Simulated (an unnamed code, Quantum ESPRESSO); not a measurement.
# Be3Bi (Pm-3m): faulty phonon inputs

What do faulty inputs do to a phonon run on Be3Bi (Pm-3m)?

Main program and level: Quantum ESPRESSO 7.5; DFT LDA, scalar-relativistic, plane waves, PseudoDojo norm-conserving pseudopotentials.

Most raw output is cut from this account.

The structure was built from a prototype and need not be the compound's stable phase.

## 1. Starting point

Symmetry: Pm-3m, No. 221, cubic system. The conventional cell has a = 3.839 Å, b = 3.839 Å, c = 3.839 Å, α = 90.00°, β = 90.00°, γ = 90.00°. Bi has 12 Be at 2.71 Å nearest. Nearest to Be lie 4 Bi at 2.71 Å and 8 Be at 2.71 Å. Farther neighbours are not listed.

## 2. Self-consistent run for the response

Perturbation theory inherits every error of the wavefunctions, so the threshold is set near the limit of the arithmetic. Occupations are smeared.

Contents of scf.in:

```
 &control
    calculation='scf',
    prefix='x',
    outdir='./tmp',
    pseudo_dir='./pseudo',
    tprnfor=.true.,
    tstress=.true.,
 /
 &system
    ibrav=1,
    celldm(1)=7.25388117,
    nat=4,
    ntyp=2,
    ecutwfc=88.0,
    occupations='smearing',
    smearing='mv',
    degauss=0.02,
 /
 &electrons
    conv_thr=1.0d-12,
    mixing_beta=0.7,
    electron_maxstep=100,
 /
ATOMIC_SPECIES
 Bi    208.9804  Bi.upf
 Be      9.0122  Be.upf
ATOMIC_POSITIONS crystal
 Bi     0.000000000   0.000000000   0.000000000
 Be     0.000000000   0.500000000   0.500000000
 Be     0.500000000   0.000000000   0.500000000
 Be     0.500000000   0.500000000   0.000000000
K_POINTS automatic
 8 8 8 0 0 0
```

On the command line:

```
$ OMP_NUM_THREADS=1 mpirun -n 4 pw.x -nk 4 -in scf.in > scf.out
```

The job ended after 14 s (4 MPI ranks of Arm Neoverse V2, shared host).

Read from the output:

| Item | Value |
| --- | --- |
| volume per atom | 14.14 Å³ |
| pressure | -0.01400 GPa |
| gap on the k-mesh | 0 eV |

The cell stands at -0.014 GPa, close enough for phonons.

## 3. Linear response at Γ

At q = 0 one unit cell holds all displacements; symmetry groups them into irreducible representations that are solved one by one. With smeared occupations no response to a homogeneous field can be asked.

Contents of ph.in:

```
phonons
 &inputph
    prefix='x',
    outdir='./tmp',
    fildyn='g.dyn',
    tr2_ph=1.0d-18,
    alpha_mix(1)=0.4,
    nmix_ph=8,
 /
0.000000000000 0.000000000000 0.000000000000
```

On the command line:

```
$ OMP_NUM_THREADS=1 mpirun -n 4 ph.x -nk 4 -in ph.in > ph.out
```

The job ended after 6.2 min (4 MPI ranks; 25 min of CPU time).

Numbers from this step:

```yaml
largest_acoustic_frequency_at_the_zone_centre_before_the_sum_rule: 1.14 cm⁻¹
highest_optical_zone_centre_mode_no_lo_to_term: 296.0 cm⁻¹
lowest_optical_zone_centre_mode: -267.5 cm⁻¹
```

The acoustic modes at Γ come out as far as 1.1 cm⁻¹ from zero, where they should vanish, a small numerical error. The lowest optical mode is imaginary, 268i cm⁻¹, an instability at this level and on this k mesh.

## 4. Ground state: a misspelt card

A fault is put into the input on purpose.

Edit scf.in of step 2 so:

```diff
@@ -19,5 +19,5 @@
  &electrons
-    conv_thr=1.0d-12,
+    conv_thr=1.0d-10,
     mixing_beta=0.7,
-    electron_maxstep=100,
+    electron_maxstep=60,
  /
@@ -26,3 +26,3 @@
  Be      9.0122  Be.upf
-ATOMIC_POSITIONS crystal
+ATOMIC_POSITION crystal
  Bi     0.000000000   0.000000000   0.000000000
```

On the command line:

```
$ OMP_NUM_THREADS=1 mpirun -n 4 pw.x -nk 4 -in scf.in > scf.out
```

The job ended after 0.59 s (4 MPI ranks).

The program refused the input: “Error in routine pos_iosys (1): atomic position info missing”.

The fault: a misspelt card.

Card names are matched letter by letter.

## 5. Ground state: an atom off its rest

Edit scf.in of step 4 so:

```diff
@@ -26,4 +26,4 @@
  Be      9.0122  Be.upf
-ATOMIC_POSITION crystal
- Bi     0.000000000   0.000000000   0.000000000
+ATOMIC_POSITIONS crystal
+ Bi     0.039076863   0.013025621   0.000000000
  Be     0.000000000   0.500000000   0.500000000
```

It took 55 s on 4 MPI ranks.

The program raised no error, yet the settings are not those of a careful run.

The fault: an atom off its rest; the pressure is 0.5653 GPa against -0.01400 GPa in the sound run.

Away from a minimum forces act and symmetry drops; the atoms have to be relaxed first.

## 6. Linear response at Γ: an atom off its rest

The response is run on the faulty ground state of the step before.

It starts from a fresh copy of the ground state of step 5.

Edit ph.in of step 3 so:

```diff
@@ -4,3 +4,3 @@
     outdir='./tmp',
-    fildyn='g.dyn',
+    fildyn='b.dyn',
     tr2_ph=1.0d-18,
@@ -8,2 +8,3 @@
     nmix_ph=8,
+    niter_ph=50,
  /
```

On the command line:

```
$ OMP_NUM_THREADS=1 mpirun -n 4 ph.x -nk 4 -in ph.in > ph.out
```

Wall time 4 min (4 MPI ranks).

The run was cut off at its time limit.

The fault: an atom off its rest.

Away from a minimum forces act and symmetry drops; the atoms have to be relaxed first.

## 7. Summary of results

```
A misspelt card (pw.x)      : refused: Error in routine pos_iosys (1): atomic position info missing
An atom off its rest (pw.x) : ran to the end; the pressure is 0.5653 GPa against -0.01400 GPa in the sound run
An atom off its rest (ph.x) : cut off at the time limit
```

What this shows: An error message ends the chain for a misspelt card. With an atom off its rest the run met its time limit without a result.

[Host names and launcher messages were left out of these logs when they were recorded.]

[Logs are printed without paths, hosts, clocks, repeated set-up lines and the standing remarks that a program may print on its own settings, such as how far it seeks lower states.]

[Hosts, paths, dates, database ids (printed as entryN), source tags and the programs' standing remarks are cut or masked in the printed files.]
